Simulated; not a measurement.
# Pd(100) / 5.0 Å vacuum / Rh(100) under bias, part 2 of 2

Wanted: I(V), the biased transmission and the potential profile of Pd(100) / 5.0 Å vacuum / Rh(100).

unnamed code; plane-wave DFT, PBE, PAW files; density and current solved under bias between two reservoirs (Landauer), atoms on ideal sites; PAW set soft_1.

So far. Step 2 (Under bias): The biased cycles converged, and the potential of a lead differs from one period to the next by at most 42 meV, within some hundredths of an eV as wanted.

## (4) The same junction, with changed settings

A repeat with a deliberate mistake in the input, to see how the program answers it.

This step: plane-wave DFT, PBE, PAW files; density and current solved under bias between two reservoirs (Landauer), atoms on ideal sites; changed: scf.occupations = {"method": "methfessel_paxton", "width": 5.0}; PAW set soft_1.

The input, input.yaml:

```yaml
crystal:
  lattice:
    - [2.7505039575, 0.0, 0.0]
    - [0.0, 2.7505039575, 0.0]
    - [0.0, 0.0, 65.9692530326]
  atoms:
    - { symbol: Pd, position: [0.0, 0.0, 0.1061100388] }
    - { symbol: Pd, position: [0.5, 0.5, 0.1355919552] }
    - { symbol: Pd, position: [0.0, 0.0, 0.1650738715] }
    - { symbol: Pd, position: [0.5, 0.5, 0.1945557879] }
    - { symbol: Pd, position: [0.0, 0.0, 0.2240377042] }
    - { symbol: Pd, position: [0.5, 0.5, 0.2535196206] }
    - { symbol: Pd, position: [0.0, 0.0, 0.283001537] }
    - { symbol: Pd, position: [0.5, 0.5, 0.3124834533] }
    - { symbol: Pd, position: [0.0, 0.0, 0.3419653697] }
    - { symbol: Pd, position: [0.5, 0.5, 0.371447286] }
    - { symbol: Pd, position: [0.0, 0.0, 0.4009292024] }
    - { symbol: Pd, position: [0.5, 0.5, 0.4304111187] }
    - { symbol: Pd, position: [0.0, 0.0, 0.4598930351] }
    - { symbol: Rh, position: [0.0, 0.0, 0.53568592] }
    - { symbol: Rh, position: [0.5, 0.5, 0.563240077] }
    - { symbol: Rh, position: [0.0, 0.0, 0.590794234] }
    - { symbol: Rh, position: [0.5, 0.5, 0.618348391] }
    - { symbol: Rh, position: [0.0, 0.0, 0.645902548] }
    - { symbol: Rh, position: [0.5, 0.5, 0.673456705] }
    - { symbol: Rh, position: [0.0, 0.0, 0.7010108621] }
    - { symbol: Rh, position: [0.5, 0.5, 0.7285650191] }
    - { symbol: Rh, position: [0.0, 0.0, 0.7561191761] }
    - { symbol: Rh, position: [0.5, 0.5, 0.7836733331] }
    - { symbol: Rh, position: [0.0, 0.0, 0.8112274901] }
    - { symbol: Rh, position: [0.5, 0.5, 0.8387816471] }
    - { symbol: Rh, position: [0.0, 0.0, 0.8663358042] }
    - { symbol: Rh, position: [0.5, 0.5, 0.8938899612] }
kpoints:
  mp_grid: { grid: [7, 7, 1] }
hamiltonian:
  xc: pbe
  pseudopotentials: { kind: paw, paw: { folder: soft_1 } }
scf:
  occupations: { method: methfessel_paxton, width: 5.0 }
  max_iter: 80
output:
  current_voltage:
    leads: [[5, 7], [19, 21]]
    bias: [0.3, -0.3, 0.6, -0.6]
    kmesh: [16, 16]
    de: 0.036
    electrode_ends: [12, 13]
  write_potential: true
  write_density: true
  volumetric_format: npy
```

Started as:

```console
$ dft run input.yaml --threads 4 --pin off --max-ram 15360MiB --backend cpu --events-out ev --progress --plain --runs-dir out
```

Numbers of over 12 decimals in the logs are rounded to 6 here.

Log:

```text
band count auto-derived: 503 (N_el = 472.0; filled up to band 236; 284 by the electrons, moments and atoms)
Engine: dft, aarch64-unknown-linux-gnu
Pseudopotentials: kind: paw
Pseudopotential: Pd, paw, valence charge 18, recommended cutoff 420 eV (normal), soft_1/Pd.paw
Pseudopotential: Rh, paw, valence charge 17, recommended cutoff 420 eV (normal), soft_1/Rh.paw
Functional definition: PBE
  parameter kappa = 0.804
  parameter beta = 0.066725
  exchange = pbe_x(kappa = kappa, mu = beta*pi^2/3)
  correlation = pbe_c(beta = beta)
Crystal: 27 atoms, lattice volume = 499.075 Å³
Basis set: ecut = 420 eV, 9945 PW (Γ)
Bands: 503, of which v1, the nominal top of the filled ones, is band 236 counted from 1 (235 counted from 0)
Symmetry: 8 space group operations
Space group: P4mm (ITA 99), of the structure as read, at distance tolerance 7.9e-5 Å
k-points: 10 of 49
Non-local potential: Pd, projectors of the file, l = 0: 2, l = 1: 2, l = 2: 2, l = 3: 1
Non-local potential: Rh, projectors of the file, l = 0: 3, l = 1: 2, l = 2: 2, l = 3: 1
PAW form: soft (Blöchl's): semilocal exchange-correlation on the pseudo side does not see the compensation charge
PAW one-centre angular grid: Pd, 590 points (default); XC on 64 Gauss nodes
PAW one-centre angular grid: Rh, 590 points (default); XC on 64 Gauss nodes
Initial wavefunctions: pseudopotential atomic-orbital guess
Functional: x = pbe(κ = 0.804, μ = 0.219515), c = pbe(β = 0.066725)
SCF iter   1: F=—  HF=-180367.186002 eV  |F-HF|=—  |Δ(HF+E_count)|=         —  Δρ=2.44e-1  dr2=5.62e4  ethr=3.10e-3  ⟨swp⟩=12.9  Hψ=32271  notcnv=0
preconditioner: auto → LDOS  [metal: Δε(μ)=0.028 eV  Ē_g=21.895 eV  σ=5.000 eV  W_gap=0.00  n_scr=180 (ndim 8)  ℏωp=26.6 eV  f_vac=0.209  D(μ)=24.77/eV (n_scr^D=226)  β→1.0]
SCF iter   2: F=—  HF=-180319.999003 eV  |F-HF|=—  |Δ(HF+E_count)|=    4.72e1  S|Δr|=    0.00e0  Δρ=1.43e-1  dr2=2.34e3  ethr=3.10e-3  ⟨swp⟩=2.0  Hψ=10384  notcnv=0
SCF iter   3: F=—  HF=-180298.604926 eV  |F-HF|=—  |Δ(HF+E_count)|=    2.14e1  S|Δr|=    0.00e0  Δρ=3.23e-2  dr2=6.75e0  ethr=3.10e-3  ⟨swp⟩=2.0  Hψ=9049  notcnv=0
SCF iter   4: F=—  HF=-180297.169649 eV  |F-HF|=—  |Δ(HF+E_count)|=    1.44e0  S|Δr|=    0.00e0  Δρ=4.46e-3  dr2=2.51e-1  ethr=1.43e-3  ⟨swp⟩=2.0  Hψ=6371  notcnv=0
SCF iter   5: F=—  HF=-180297.217116 eV  |F-HF|=—  |Δ(HF+E_count)|=   4.75e-2  S|Δr|=    0.00e0  Δρ=1.86e-3  dr2=2.20e-2  ethr=5.31e-5  ⟨swp⟩=1.9  Hψ=5052  notcnv=0
SCF iter   6: F=—  HF=-180297.220810 eV  |F-HF|=—  |Δ(HF+E_count)|=   3.69e-3  S|Δr|=    0.00e0  Δρ=4.15e-4  dr2=1.21e-3  ethr=4.66e-6  ⟨swp⟩=2.0  Hψ=6481  notcnv=0
SCF iter   7: F=—  HF=-180297.221084 eV  |F-HF|=—  |Δ(HF+E_count)|=   2.73e-4  S|Δr|=    0.00e0  Δρ=1.23e-4  dr2=2.91e-4  ethr=2.57e-7  ⟨swp⟩=2.0  Hψ=6396  notcnv=0
SCF iter   8: F=—  HF=-180297.221066 eV  |F-HF|=—  |Δ(HF+E_count)|=   1.74e-5  S|Δr|=    0.00e0  Δρ=4.75e-5  dr2=7.92e-5  ethr=6.16e-8  ⟨swp⟩=2.0  Hψ=5387  notcnv=0
SCF iter   9: F=—  HF=-180297.220418 eV  |F-HF|=—  |Δ(HF+E_count)|=   6.48e-4  S|Δr|=    0.00e0  Δρ=1.11e-5  dr2=1.01e-6  ethr=1.68e-8  ⟨swp⟩=1.8  Hψ=5081  notcnv=0
SCF iter  10: F=—  HF=-180297.220418 eV  |F-HF|=—  |Δ(HF+E_count)|=   3.26e-7  S|Δr|=    0.00e0  Δρ=4.83e-6  dr2=2.60e-7  ethr=2.12e-11  ⟨swp⟩=16.5  Hψ=29962  notcnv=0
SCF iter  11: F=-180297.220418 eV  HF=-180297.220418 eV  |F-HF|=2.27e-8  |Δ(HF+E_count)|=   2.55e-8  S|Δr|=    0.00e0  Δρ=1.90e-6  dr2=4.19e-8  ethr=2.12e-11  ⟨swp⟩=2.2  Hψ=8490  notcnv=0
SCF 1 converged in 11 iterations: F = -180297.220418 eV  dr2 = 4.19e-8
[...]
bias +0 V, iteration  1: dr2 2.88e2 eV, mean Fermi level 16.8682 eV
bias +0 V, iteration  2: dr2 4.79e1 eV, mean Fermi level 16.6743 eV
bias +0 V, iteration  3: dr2 1.23e1 eV, mean Fermi level 16.5721 eV
bias +0 V, iteration  4: dr2 4.52e0 eV, mean Fermi level 16.4582 eV
bias +0 V, iteration  5: dr2 1.38e0 eV, mean Fermi level 16.2969 eV
bias +0 V, iteration  6: dr2 5.62e-1 eV, mean Fermi level 16.1957 eV
bias +0 V, iteration  7: dr2 1.51e-1 eV, mean Fermi level 16.0724 eV
bias +0 V, iteration  8: dr2 4.65e-1 eV, mean Fermi level 15.7558 eV
bias +0 V, iteration  9: dr2 2.99e-2 eV, mean Fermi level 16.0160 eV
```

Wall time 10 min (4 threads of Arm Neoverse V1, shared host); peak memory 6.1 GiB.

The run was cut off at the time limit after its SCF loop had closed; no result of it is taken.

The fault put into the input: a smearing of electronvolts (scf.occupations).

## (5) Outcome

```yaml
conductance_at_0_v: 7.9e13 S/m²
current_density_at_minus_0p6_v: -5.02e13 A/m²
current_density_at_minus_0p3_v: -2.47e13 A/m²
current_density_at_0p3_v: 2.54e13 A/m²
current_density_at_0p6_v: 5.46e13 A/m²
voltage_drop_at_0p6_v: 0.584 V
```

What this shows: The junction passes 5.5e13 A/m² at 0.6 V and has a conductance of 7.9e13 S/m² at 0 V. With 0.077 G0 per surface cell the junction lies between tunnelling and contact. 97.4 % of the bias falls between the cuts in the two leads at 0.6 V, the rest at the reservoirs. From 0.3 to 0.6 V in size, I/V changes by a factor of 1.1 on the positive branch (near linear) and 1.0 on the negative one (near linear). At ±0.6 V the two directions differ by 8.9 % (4.2 % on the half mesh), too little to show a rectification. On every other k-point the current differs by up to 6.9 % (at 0.6 V), a sign, though no proof, that the mesh serves. Rh(100) is stretched by 2.3 % in plane to fit Pd(100), at its own atomic volume.

[Logs are printed without paths, hosts, clocks, repeated set-up lines and the standing remarks that a program may print on its own settings, such as how far it seeks lower states.]

[Hosts, paths, dates, database ids (printed as entryN), source tags and the programs' standing remarks are cut or masked in the printed files.]
